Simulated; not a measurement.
# Minibands of MoSe2/WSe2 superlattices

Aim: gap, minibands and decay constants of MoSe2/WSe2 superlattices of several periods. The crystals are MoSe2 3R layers and WSe2 3R layers, on a common net of side 3.3 Å (+0.0 % and +0.0 % against typed lattice constants near PBE's). Layer spacings come from each crystal relaxed along the normal on that net, and the joins take the mean spacing. The stacks are then relaxed. The first steps treat the bulk crystals alone.

Calculated with an electronic-structure code; PBE+D3(BJ) DFT, plane waves, PAW files, in the first sound run; inputs show where later runs differ.

The structure was built from a prototype and need not be the compound's stable phase.

## Step 1: Starting point

The structure is trigonal, space group R3m (No. 160). The conventional cell has a = 3.300 Å, b = 3.300 Å, c = 19.400 Å, α = 90.00°, β = 90.00°, γ = 120.00°. Se has 3 Mo at 2.53 Å nearest. Mo has 6 Se at 2.53 Å nearest. Nearest to Se lie 3 Mo at 2.53 Å. Farther neighbours and most contacts between anions are not listed.

## Step 2: Relaxing along the normal, crystal MoSe2 3R layers

The crystal is held to the common net and relaxed along the normal.

Input file input.yaml:

```yaml
crystal:
  lattice:
    - [3.3, 0.0, 0.0]
    - [-1.65, 2.8578838325, 0.0]
    - [0.0, 0.0, 19.4]
  atoms:
    - { symbol: Se, position: [0.3333333333, 0.6666666667, 0.0] }
    - { symbol: Mo, position: [0.0, 0.0, 0.0860824742] }
    - { symbol: Se, position: [0.3333333333, 0.6666666667, 0.1721649485] }
    - { symbol: Se, position: [0.0, 0.0, 0.3333333333] }
    - { symbol: Mo, position: [0.6666666667, 0.3333333333, 0.4194158076] }
    - { symbol: Se, position: [0.0, 0.0, 0.5054982818] }
    - { symbol: Se, position: [0.6666666667, 0.3333333333, 0.6666666667] }
    - { symbol: Mo, position: [0.3333333333, 0.6666666667, 0.7527491409] }
    - { symbol: Se, position: [0.6666666667, 0.3333333333, 0.8388316151] }
kpoints:
  mp_grid: { grid: [8, 8, 2] }
scf:
  occupations: { method: fixed }
  max_iter: 120
hamiltonian:
  xc: pbe
  dispersion: d3bj
output: {}
relax:
  f_tol: 0.01
  max_steps: 40
  cell: { fix: [a, b, angles] }
```

Launch:

```
> dft run input.yaml --threads 8 --pin off --max-ram 20480MiB --backend cpu --events-out ev --progress --plain --runs-dir out
```

Numbers of over 12 decimals in the logs are rounded to 6 here.

Output:

```text
Engine: dft, aarch64-unknown-linux-gnu
Pseudopotentials: kind: paw
Pseudopotential: Se, paw, valence charge 16, recommended cutoff 420 eV (normal), Se.paw
Pseudopotential: Mo, paw, valence charge 14, recommended cutoff 420 eV (normal), Mo.paw
Functional definition: PBE
  parameter kappa = 0.804
  parameter beta = 0.066725
  exchange = pbe_x(kappa = kappa, mu = beta*pi^2/3)
  correlation = pbe_c(beta = beta)
Crystal: 9 atoms, lattice volume = 182.962 Å³
Basis set: ecut = 420 eV, 3653 PW (Γ), exchange–correlation on 48×48×270 points (8 copies of the dense FFT grid, shifted against one another)
Bands: 83, of which v1, the nominal top of the filled ones, is band 69 counted from 1 (68 counted from 0)
Symmetry: 18 space group operations
Space group: R3m (ITA 160), of the structure as read, at distance tolerance 5.7e-5 Å
k-points: 20 of 128 (time reversal used)
Non-local potential: Se, projectors of the file, l = 0: 2, l = 1: 2, l = 2: 3, l = 3: 1
Non-local potential: Mo, projectors of the file, l = 0: 3, l = 1: 2, l = 2: 2, l = 3: 1
PAW form: soft (Blöchl's): semilocal exchange-correlation on the pseudo side does not see the compensation charge
PAW one-centre angular grid: Se, 590 points (default); XC on 64 Gauss nodes
PAW one-centre angular grid: Mo, 590 points (default); XC on 64 Gauss nodes
Initial density: superposition of atomic densities (neutral atoms: chi_scale 0, normalization atom), corrected by the library's trained network
Initial wavefunctions: pseudopotential atomic-orbital guess
Functional: x = pbe(κ = 0.804, μ = 0.219515), c = pbe(β = 0.066725)
SCF iter   1: F=—  HF=-47692.711814 eV  |F-HF|=—  |Δ(HF+E_count)|=         —  Δρ=4.88e-3  dr2=1.84e-2  ethr=1.77e-3  ⟨swp⟩=4.8  Hψ=4763  notcnv=0  defer=195
preconditioner: auto → Resta (q_TF=auto, 2.603 Å⁻¹)  ε∞=6.9  [insulator: Δε(μ)=0.941 eV  Ē_g=8.309 eV  n_scr=70 (ndim 8)  ℏωp=20.2 eV  f_vac=0.041  ε∞_Penn≈6.9]
SCF iter   2: F=—  HF=-47692.724797 eV  |F-HF|=—  |Δ(HF+E_count)|=   1.30e-2  Δρ=2.80e-3  dr2=4.54e-3  ethr=1.34e-5  ⟨swp⟩=2.0  Hψ=2435  notcnv=0  defer=232
SCF iter   3: F=—  HF=-47692.729336 eV  |F-HF|=—  |Δ(HF+E_count)|=   4.54e-3  Δρ=1.40e-3  dr2=1.54e-3  ethr=3.29e-6  ⟨swp⟩=2.0  Hψ=2080  notcnv=0  defer=234
SCF iter   4: F=—  HF=-47692.730849 eV  |F-HF|=—  |Δ(HF+E_count)|=   1.51e-3  Δρ=9.78e-5  dr2=1.39e-5  ethr=1.11e-6  ⟨swp⟩=2.0  Hψ=2084  notcnv=0  defer=234
SCF iter   5: F=—  HF=-47692.730728 eV  |F-HF|=—  |Δ(HF+E_count)|=   1.20e-4  Δρ=4.04e-5  dr2=3.47e-6  ethr=1.01e-8  ⟨swp⟩=2.0  Hψ=2872  notcnv=0  defer=114
SCF iter   6: F=—  HF=-47692.730732 eV  |F-HF|=—  |Δ(HF+E_count)|=   3.07e-6  Δρ=1.41e-5  dr2=5.81e-7  ethr=2.52e-9  ⟨swp⟩=2.0  Hψ=2866  notcnv=0  defer=114
SCF iter   7: F=-47692.730732 eV  HF=-47692.730732 eV  |F-HF|=4.59e-8  |Δ(HF+E_count)|=   7.45e-7  Δρ=5.07e-6  dr2=8.51e-8  ethr=7.25e-11  ⟨swp⟩=4.0  Hψ=5782  notcnv=0
SCF 1 converged in 7 iterations: F = -47692.730732 eV  dr2 = 8.51e-8
  greatest PAW one-centre occupation: 1.000 electrons in one spin orbital (limit 2), on the Se atom at site 8 (counted from 0), in its partial waves of l = 2
relax step   1: F+E_penalty+E_count = -47692.73073235 eV  Δ(F+E_penalty+E_count) = +0.000e0 eV  max|allowed force component| = 3.263e-2 eV/Å  Δτ_max = 0.0000 Å  P = -1.455 GPa  Ω = 182.962 Å³  fix = [a, b, alpha, beta, gamma]  reactions: a -1.521, b -1.521 GPa  (7 SCF iters, dr2 threshold 1.00e-7 eV, accepted)
Crystal: 9 atoms, lattice volume = 175.980 Å³
Basis set: ecut = 420 eV, 3495 PW (Γ), exchange–correlation on 48×48×270 points (8 copies of the dense FFT grid, shifted against one another)
Initial density: handed on by an earlier stage of this run
Initial wavefunctions: those handed on with the density
iter 1 solved again at ethr=2.81e-5 eV; its pass at ethr=3.10e-3 eV (dr2=3.88e-2 eV) is discarded
SCF iter   1: F=—  HF=-47692.751013 eV  |F-HF|=—  |Δ(HF+E_count)|=         —  Δρ=4.94e-3  dr2=3.93e-2  ethr=2.81e-5  ⟨swp⟩=1.5  Hψ=7502  notcnv=0  defer=190
preconditioner: auto → Resta (q_TF=auto, 2.620 Å⁻¹)  ε∞=7.0  [insulator: Δε(μ)=0.733 eV  Ē_g=8.365 eV  n_scr=68 (ndim 8)  ℏωp=20.6 eV  f_vac=0.020  ε∞_Penn≈7.0]
SCF iter   2: F=—  HF=-47692.743284 eV  |F-HF|=—  |Δ(HF+E_count)|=   7.73e-3  Δρ=2.72e-3  dr2=1.13e-2  ethr=2.81e-5  ⟨swp⟩=2.1  Hψ=1783  notcnv=0  defer=231
SCF iter   3: F=—  HF=-47692.741843 eV  |F-HF|=—  |Δ(HF+E_count)|=   1.44e-3  Δρ=7.82e-4  dr2=2.11e-3  ethr=8.20e-6  ⟨swp⟩=3.4  Hψ=2745  notcnv=0  defer=235
SCF iter   4: F=—  HF=-47692.741674 eV  |F-HF|=—  |Δ(HF+E_count)|=   1.69e-4  Δρ=3.95e-4  dr2=3.79e-4  ethr=1.53e-6  ⟨swp⟩=2.5  Hψ=2903  notcnv=0  defer=234
SCF iter   5: F=—  HF=-47692.741672 eV  |F-HF|=—  |Δ(HF+E_count)|=   1.32e-6  Δρ=1.00e-4  dr2=3.92e-5  ethr=2.75e-7  ⟨swp⟩=2.0  Hψ=1951  notcnv=0  defer=123
SCF iter   6: F=—  HF=-47692.741676 eV  |F-HF|=—  |Δ(HF+E_count)|=   3.52e-6  Δρ=4.99e-5  dr2=1.08e-5  ethr=2.84e-8  ⟨swp⟩=2.0  Hψ=2845  notcnv=0  defer=123
SCF iter   7: F=-47692.741683 eV  HF=-47692.741682 eV  |F-HF|=4.96e-7  |Δ(HF+E_count)|=   6.47e-6  Δρ=1.59e-5  dr2=4.96e-7  ethr=6.52e-10  ⟨swp⟩=3.4  Hψ=6648  notcnv=0
SCF 2 converged in 7 iterations: F = -47692.741683 eV  dr2 = 4.96e-7
relax step   2: F+E_penalty+E_count = -47692.74168288 eV  Δ(F+E_penalty+E_count) = -1.095e-2 eV  max|allowed force component| = 4.281e-2 eV/Å  Δτ_max = 0.0604 Å  P = -0.459 GPa  Ω = 175.980 Å³  energy of the carried Pulay correction = +9.549e-4 eV  fix = [a, b, alpha, beta, gamma]  reactions: a -0.984, b -0.984 GPa  (7 SCF iters, dr2 threshold 9.00e-7 eV, accepted)
Crystal: 9 atoms, lattice volume = 179.024 Å³
Basis set: ecut = 420 eV, 3531 PW (Γ), exchange–correlation on 48×48×270 points (8 copies of the dense FFT grid, shifted against one another)
iter 1 solved again at ethr=9.50e-6 eV; its pass at ethr=3.10e-3 eV (dr2=1.31e-2 eV) is discarded
SCF iter   1: F=—  HF=-47692.748383 eV  |F-HF|=—  |Δ(HF+E_count)|=         —  Δρ=2.80e-3  dr2=1.24e-2  ethr=9.50e-6  ⟨swp⟩=2.0  Hψ=6989  notcnv=0  defer=232
preconditioner: auto → Resta (q_TF=auto, 2.612 Å⁻¹)  ε∞=7.0  [insulator: Δε(μ)=0.847 eV  Ē_g=8.360 eV  n_scr=68 (ndim 8)  ℏωp=20.4 eV  f_vac=0.033  ε∞_Penn≈7.0]
SCF iter   2: F=—  HF=-47692.745765 eV  |F-HF|=—  |Δ(HF+E_count)|=   2.62e-3  Δρ=1.50e-3  dr2=3.70e-3  ethr=8.98e-6  ⟨swp⟩=2.1  Hψ=1835  notcnv=0  defer=233
SCF iter   3: F=—  HF=-47692.745224 eV  |F-HF|=—  |Δ(HF+E_count)|=   5.41e-4  Δρ=2.86e-4  dr2=1.67e-4  ethr=2.68e-6  ⟨swp⟩=2.2  Hψ=2629  notcnv=0  defer=233
SCF iter   4: F=—  HF=-47692.745189 eV  |F-HF|=—  |Δ(HF+E_count)|=   3.51e-5  Δρ=1.84e-4  dr2=1.72e-4  ethr=1.21e-7  ⟨swp⟩=2.0  Hψ=2026  notcnv=0  defer=134
SCF iter   5: F=—  HF=-47692.745182 eV  |F-HF|=—  |Δ(HF+E_count)|=   7.03e-6  Δρ=5.20e-5  dr2=7.96e-6  ethr=1.21e-7  ⟨swp⟩=2.0  Hψ=1884  notcnv=0  defer=128
SCF iter   6: F=—  HF=-47692.745187 eV  |F-HF|=—  |Δ(HF+E_count)|=   4.50e-6  Δρ=2.68e-5  dr2=3.52e-6  ethr=5.77e-9  ⟨swp⟩=2.0  Hψ=2857  notcnv=0  defer=129
SCF iter   7: F=-47692.745187 eV  HF=-47692.745187 eV  |F-HF|=1.05e-7  |Δ(HF+E_count)|=   5.34e-7  Δρ=9.20e-6  dr2=1.59e-7  ethr=6.29e-10  ⟨swp⟩=2.1  Hψ=5984  notcnv=0
SCF 3 converged in 7 iterations: F = -47692.745187 eV  dr2 = 1.59e-7
relax step   3: F+E_penalty+E_count = -47692.74518727 eV  Δ(F+E_penalty+E_count) = -3.504e-3 eV  max|allowed force component| = 1.495e-1 eV/Å  Δτ_max = 0.0362 Å  P = -0.241 GPa  Ω = 179.024 Å³  energy of the carried Pulay correction = +5.341e-4 eV  fix = [a, b, alpha, beta, gamma]  reactions: a -0.806, b -0.806 GPa  (7 SCF iters, dr2 threshold 8.68e-7 eV, accepted)
[...]
relax step   4: F+E_penalty+E_count = -47692.74853184 eV  Δ(F+E_penalty+E_count) = -3.345e-3 eV  max|allowed force component| = 9.457e-3 eV/Å  Δτ_max = 0.0119 Å  P = -0.817 GPa  Ω = 178.639 Å³  energy of the carried Pulay correction = +5.869e-4 eV  fix = [a, b, alpha, beta, gamma]  reactions: a -1.171, b -1.171 GPa  (5 SCF iters, dr2 threshold 9.00e-7 eV, accepted)
[...]
relax step   5: F+E_penalty+E_count = -47692.74857682 eV  Δ(F+E_penalty+E_count) = -4.498e-5 eV  max|allowed force component| = 2.521e-4 eV/Å  Δτ_max = 0.0005 Å  P = -0.757 GPa  Ω = 178.522 Å³  energy of the carried Pulay correction = +6.029e-4 eV  fix = [a, b, alpha, beta, gamma]  reactions: a -1.135, b -1.135 GPa  (5 SCF iters, dr2 threshold 2.89e-8 eV, accepted)
Basis set: ecut = 420 eV, 3519 PW (Γ), exchange–correlation on 48×48×256 points (8 copies of the dense FFT grid, shifted against one another)
Initial wavefunctions: pseudopotential atomic-orbital guess (no wavefunctions were taken with the density)
iter 1 solved again at ethr=5.48e-8 eV; its pass at ethr=3.10e-3 eV (dr2=7.57e-5 eV) is discarded
SCF iter   1: F=—  HF=-47692.747958 eV  |F-HF|=—  |Δ(HF+E_count)|=         —  Δρ=4.33e-5  dr2=5.20e-7  ethr=5.48e-8  ⟨swp⟩=3.8  Hψ=9167  notcnv=0  defer=234
preconditioner: auto → Resta (q_TF=auto, 2.614 Å⁻¹)  ε∞=7.0  [insulator: Δε(μ)=0.819 eV  Ē_g=8.344 eV  n_scr=68 (ndim 8)  ℏωp=20.4 eV  f_vac=0.029  ε∞_Penn≈7.0]
SCF iter   2: F=—  HF=-47692.747931 eV  |F-HF|=—  |Δ(HF+E_count)|=   2.70e-5  Δρ=2.26e-5  dr2=1.40e-7  ethr=3.77e-10  ⟨swp⟩=2.0  Hψ=2789  notcnv=0  defer=131
SCF iter   3: F=—  HF=-47692.747931 eV  |F-HF|=—  |Δ(HF+E_count)|=   1.11e-7  Δρ=3.99e-6  dr2=6.99e-9  ethr=1.02e-10  ⟨swp⟩=2.0  Hψ=2877  notcnv=0  defer=132
SCF iter   4: F=—  HF=-47692.747931 eV  |F-HF|=—  |Δ(HF+E_count)|=   6.10e-9  Δρ=6.94e-7  dr2=1.18e-9  ethr=5.07e-12  ⟨swp⟩=2.0  Hψ=2917  notcnv=0  defer=132
SCF iter   5: F=—  HF=-47692.747931 eV  |F-HF|=—  |Δ(HF+E_count)|=   1.14e-9  Δρ=4.58e-7  dr2=7.36e-10  ethr=1.00e-12  ⟨swp⟩=2.0  Hψ=2029  notcnv=0  defer=132
SCF iter   6: F=—  HF=-47692.747931 eV  |F-HF|=—  |Δ(HF+E_count)|=  7.28e-11  Δρ=1.86e-7  dr2=1.34e-10  ethr=1.00e-12  ⟨swp⟩=2.0  Hψ=1844  notcnv=0  defer=132
SCF iter   7: F=-47692.747931 eV  HF=-47692.747931 eV  |F-HF|=0.00e0  |Δ(HF+E_count)|=  1.02e-10  Δρ=5.29e-8  dr2=7.09e-12  ethr=1.00e-12  ⟨swp⟩=4.0  Hψ=5533  notcnv=0
SCF 6 converged in 7 iterations: F = -47692.747931 eV  dr2 = 7.09e-12
relax step   6: F+E_penalty+E_count = -47692.74793125 eV  Δ(F+E_penalty+E_count) = +6.456e-4 eV  max|allowed force component| = 2.994e-4 eV/Å  Δτ_max = 0.0000 Å  P = -0.756 GPa  Ω = 178.522 Å³  fix = [a, b, alpha, beta, gamma]  reactions: a -1.134, b -1.134 GPa  stress off target by 4.09e-4 GPa on what of the cell is left free  SCF on the basis re-selected at this cell (its energy is not comparable with the rows above)  (7 SCF iters)
basis re-selected at this cell: Δ(F+E_penalty+E_count) = +6.456e-4 eV, ΔP = +0.001 GPa vs the last step (what re-selecting the basis moved, of the pressure what is left beyond the Pulay correction that the steps carried, after the strain that the cell walked since its last selection, with what the two solves' SCF thresholds leave and, on support functions, any second-order correction that the steps lacked; it is no measure of the basis error at this ecutwfc). The dense FFT grid was sized anew with the basis: this SCF ran on 24×24×128 points, the steps before it on 24×24×135, so part of this shift can come from that change (see relax.cell in the input reference). [rest of the remark cut]
SCF converged after 7 iterations
Free energy (F): -47692.747931 eV
Harris-Foulkes:  -47692.747931 eV  (|F-HF|=0.00e0)
Internal energy: -47692.747931 eV  (E = F + TS)
E sigma→0 (E₀):  -47692.747931 eV
Fermi energy:    12.861832 eV
--- Per-component energies (eV) ---
  E_band       = -2400.149742
  E_kinetic    = 2039.736044
  E_local      = -17139.736420  (includes V_loc(G=0)·N_el)
  E_nonlocal   = -3143.493154
  E_hartree    = 8122.029389
  E_xc         = -1179.339265
  E_vxc        = -1281.146416  (∫ρ·V_xc dr)
  E_paw        = -21072.491264  (= ΣΔE_a)
  E_vpaw       = 880.434999  (= ΣTr[D̂ρ^β])
  E_aug_tail   = -0.003395  (compensation charges beyond the density's cutoff)
  E_ewald      = -15315.157161
  E_disp       = -4.292705  (pairwise vdW)
  E_smearing   = -0.000000  (= −TS)
  E_closure    = 0.000000  (closes the sum)
  Σ components = -47692.747931   (vs F -47692.747931, Δ=0.00e0)
--- Forces (eV/Å), atoms counted from 1 ---
  atom   1  Se    -0.00000000    -0.00000000    -0.00020870
  atom   2  Mo     0.00000000    -0.00000000    -0.00009075
  atom   3  Se    -0.00000000    -0.00000000     0.00029932
  atom   4  Se    -0.00000000    -0.00000000    -0.00020870
  atom   5  Mo     0.00000000     0.00000000    -0.00009075
  atom   6  Se     0.00000000    -0.00000000     0.00029932
  atom   7  Se    -0.00000000    -0.00000000    -0.00020870
  atom   8  Mo     0.00000000    -0.00000000    -0.00009075
  atom   9  Se    -0.00000000    -0.00000000     0.00029932
  max |Σ_I F_I| component: 4.02e-7 eV/Å
--- Stress (GPa, compression-positive) ---
       -1.134421      -0.000000       0.000000
        0.000000      -1.134421       0.000000
        0.000000       0.000000       0.000409
  P = ⅓ Tr σ = -0.7561 GPa (-7.561 kbar)
--- Relaxed structure (5 steps of the walk, 5 accepted, 1 SCFs on fresh bases) ---
  F+E_penalty+E_count = -47692.74793125 eV   max|allowed force component| = 2.994e-4 eV/Å   (the final SCF, on the basis selected at the relaxed cell)
  cell:  # Å, volume = 178.5222 Å³
    - [3.300000, 0, 0]
    - [-1.650000, 2.857884, 0]
    - [0, 0, 18.929268]
  atoms:
    - { symbol: Se, position: [0.333333, 0.666667, -0.00183813] }
    - { symbol: Mo, position: [0, 0, 0.086043] }
    - { symbol: Se, position: [0.333333, 0.666667, 0.174043] }
    - { symbol: Se, position: [0, 0, 0.331495] }
    - { symbol: Mo, position: [0.666667, 0.333333, 0.419376] }
    - { symbol: Se, position: [0, 0, 0.507376] }
    - { symbol: Se, position: [0.666667, 0.333333, 0.664829] }
    - { symbol: Mo, position: [0.333333, 0.666667, 0.752709] }
    - { symbol: Se, position: [0.666667, 0.333333, 0.840709] }
```

It took 14 s on 8 threads of Arm Neoverse V2, shared host; peak memory 0.94 GiB.

Relaxation path:

```
step  energy less that of the first step (eV)  largest force component (eV/Å)  pressure (GPa)  volume (Å³)
   1                                   0.0000                          0.0326           -1.46       182.96
   2                                  -0.0110                          0.0428           -0.46       175.98
   3                                  -0.0145                          0.1495           -0.24       179.02
   4                                  -0.0178                          0.0095           -0.82       178.64
   5                                  -0.0178                          0.0003           -0.76       178.52
  6*                                  -0.0172                          0.0003           -0.76       178.52
```

Relaxation steps marked * repeat the geometry before them on a plane-wave basis chosen anew for their cell, so energy and pressure can jump there.

The run keeps the 18 symmetry operations that it works with, so distortions that break them were not tested.

```
conventional cell, symmetrised  before   after  change
                         a (Å)   3.300   3.300  +0.0 %
                         b (Å)   3.300   3.300  +0.0 %
                         c (Å)  19.400  18.929  -2.4 %
              volume (Å³/atom)   20.33   19.84  -2.4 %
```

The atoms that moved most (Å, as changes of fractional coordinates times the final cell):

```
atom     dx     dy      dz  length
 Se9  0.000  0.000   0.036   0.036
 Se3  0.000  0.000   0.036   0.036
 Se6  0.000  0.000   0.036   0.036
 Se1  0.000  0.000  -0.035   0.035
 Se7  0.000  0.000  -0.035   0.035
 Se4  0.000  0.000  -0.035   0.035
```

This step gave:

```yaml
free_energy: -47692.7479 eV
fermi_energy: 12.86 eV
pressure: -0.7561 GPa
```

The relaxation ends with a largest force component of 3.0e-4 eV/Å.

## Step 3: Band edges, crystal MoSe2 3R layers

This step: PBE DFT, plane waves, PAW files.

The band edges of this cell are searched, off the mesh as well.

Input file input.yaml:

```yaml
crystal:
  lattice:
    - [3.3, 0.0, 0.0]
    - [-1.65, 2.8578838325, 0.0]
    - [0.0, 0.0, 18.9292675302]
  atoms:
    - { symbol: Se, position: [0.3333333333, 0.6666666667, -0.0018381326] }
    - { symbol: Mo, position: [0.0, 0.0, 0.0860427279] }
    - { symbol: Se, position: [0.3333333333, 0.6666666667, 0.1740428274] }
    - { symbol: Se, position: [0.0, 0.0, 0.3314952008] }
    - { symbol: Mo, position: [0.6666666667, 0.3333333333, 0.4193760612] }
    - { symbol: Se, position: [0.0, 0.0, 0.5073761607] }
    - { symbol: Se, position: [0.6666666667, 0.3333333333, 0.6648285341] }
    - { symbol: Mo, position: [0.3333333333, 0.6666666667, 0.7527093946] }
    - { symbol: Se, position: [0.6666666667, 0.3333333333, 0.840709494] }
kpoints:
  mp_grid: { grid: [8, 8, 2] }
  band_path: { path: [VBM, CBM], npoints: 24 }
scf:
  occupations: { method: fixed }
  max_iter: 120
hamiltonian:
  xc: pbe
output:
  eigenvalues: true
checkpoint:
  write: MoSe2.run
  compress: false
  write_wavefunctions: false
```

Output:

```text
[...]
Crystal: 9 atoms, lattice volume = 178.522 Å³
Basis set: ecut = 420 eV, 3519 PW (Γ)
Bands: 83, of which v1, the nominal top of the filled ones, is band 69 counted from 1 (68 counted from 0)
Symmetry: 18 space group operations
[...]
k-points: 20 of 128 (time reversal used)
[...]
SCF iter   1: F=—  HF=-47688.437690 eV  |F-HF|=—  |Δ(HF+E_count)|=         —  Δρ=5.05e-3  dr2=2.80e-2  ethr=1.77e-3  ⟨swp⟩=4.8  Hψ=4975  notcnv=0  defer=193
[...]
SCF iter   7: F=-47688.455215 eV  HF=-47688.455215 eV  |F-HF|=6.33e-8  |Δ(HF+E_count)|=   8.88e-7  Δρ=4.73e-6  dr2=4.81e-8  ethr=7.25e-11  ⟨swp⟩=9.2  Hψ=6562  notcnv=0
SCF 1 converged in 7 iterations: F = -47688.455215 eV  dr2 = 4.81e-8
[...]
NSCF: frozen V_eff on 34 k-points
[...]
SCF converged after 7 iterations
Free energy (F): -47688.455215 eV
[...]
Internal energy: -47688.455215 eV  (E = F + TS)
E sigma→0 (E₀):  -47688.455215 eV
Fermi energy:    12.861794 eV
[...]
--- Band table (eV; the first three rows and the last of 20) ---
  k-point 0: bands = [... 65 lower, 11.6476, 12.2199, 12.7968, 12.7968, 15.1118, 15.1118, 15.2097, 15.2097, ... 10 higher]
  k-point 1: bands = [... 65 lower, 11.2180, 12.5602, 12.5602, 12.8618, 15.1388, 15.1388, 15.1388, 15.1388, ... 10 higher]
  k-point 2: bands = [... 65 lower, 11.6726, 12.2431, 12.4237, 12.4342, 14.6637, 14.7581, 14.7630, 14.9601, ... 10 higher]
  k-point 19: bands = [... 65 lower, 10.3545, 12.2241, 12.2704, 12.2704, 13.9526, 13.9965, 13.9965, 14.8112, ... 10 higher]
```

It took 24 s on 8 threads; peak memory 1.1 GiB.

In the SCF lines HF is the Harris–Foulkes energy and dr2 the Hartree energy of the density residual, in eV; the loop may stop once dr2 is under the threshold and the program's other checks hold. Hψ counts applications of the Hamiltonian.

Numbers from this step:

```
free energy         : -47688.4552 eV
gap on the k-mesh   : 0.8189 eV
gap on path         : 0.7270 eV, by band count; negative where bands overlap
edge places on path : 0, 0.7427 1/A along the path
```

Electronic bands along the path, in eV, zero at the Fermi level (highest filled level under fixed occupations); v1 is the highest filled band, c1 the lowest empty one:

```
  point     v4     v3     v2     v1    c1    c2    c3    c4
    VBM  -1.64  -0.30  -0.30   0.00  2.28  2.28  2.28  2.28
halfway  -1.25  -0.69  -0.68  -0.68  1.48  1.60  1.68  1.93
    CBM  -1.56  -1.22  -1.22  -1.13  0.73  1.29  1.29  1.64
```

The searched edges give 0.727 eV, under the 0.819 eV of the mesh, which misses an edge.

(Continued in part 2 of 6.)

[Logs are printed without paths, hosts, clocks, repeated set-up lines and the standing remarks that a program may print on its own settings, such as how far it seeks lower states.]

[Hosts, paths, dates, database ids (printed as entryN), source tags and the programs' standing remarks are cut or masked in the printed files.]
